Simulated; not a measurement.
# Calculated records

## Lattice dynamics of Y2N monolayer

The cell holds 3 atoms: 1 N and 2 Y. Its edges and angles: a = 3.368 Å, b = 3.368 Å, c = 28.600 Å, α = 90.0°, β = 90.0°, γ = 120.0°. Vacuum lies along c.

```xyz
3
Lattice="3.3684 0.0000 0.0000 -1.6842 2.9172 0.0000 0.0000 0.0000 28.6000" Properties=species:S:1:pos:R:3
N     0.0000    0.0000   10.0000
Y     0.0000    1.9448   11.3193
Y     1.6842    0.9724    8.6807
```

| Quantity | Value |
| --- | --- |
| method | DFT LDA, scalar-relativistic, plane waves, PAW |
| program | unnamed code |
| settings of one run | cutoff 420 eV, 18×18×1 k-mesh, 6×6×1 q-mesh, Methfessel-Paxton occupations, smearing width 0.15 eV |
| cost | 2 runs, 13 min in all on 8 threads of Arm Neoverse V2, shared host (the runs of this entry) |
| notes | Values taken over the cell’s volume include its vacuum. The program’s warnings: eigensolver not converged and symmetry narrowed by fft grid. With no gap, or one that is small against the smearing, the frequencies hang on the k mesh and the smearing, most of all near Kohn anomalies. The phonon runs are without spin polarisation, although the cell has an odd electron count. In a sheet or slab the interpolated bending branch near Γ is rough, since the rotational sum rule isn’t imposed. A phonon run warned that its eigensolver left some bands unconverged in a pass. The starting cell was built on a prototype and not taken from a measurement. These are harmonic frequencies at zero temperature: anharmonic shifts, linewidths and thermal expansion are left out. |
| space group (within 0.01 Å) | P-3m1 |
| area per atom | 3.27 Å² |
| electronic character | no gap on this mesh |
| highest optical mode at the zone centre (no LO-TO term) | 429 cm⁻¹ |
| lowest optical zone-centre mode | 138 cm⁻¹ |
| lowest mode on the q mesh (acoustic modes at Γ apart) | 35.8 cm⁻¹ |
| highest frequency on the path or at a solved wavevector | 448 cm⁻¹ |
| zero-point energy per atom | 43.9 meV |
| heat capacity at 300 K | 21.9 J/(mol atoms K) |
| vibrational entropy at 300 K | 27.9 J/(mol atoms K) |
| imaginary modes on the 6×6×1 q mesh | none |

The structure is a minimum as far as tested: no mode is imaginary at the 7 irreducible wavevectors of the 6×6×1 mesh, and the softest away from the acoustic zeros lies at 36 cm⁻¹. The optical modes at Γ span 138 to 429 cm⁻¹.

[Logs are printed without paths, hosts, clocks, repeated set-up lines and the standing remarks that a program may print on its own settings, such as how far it seeks lower states.]

[Hosts, paths, dates, database ids (printed as entryN), source tags and the programs' standing remarks are cut or masked in the printed files.]
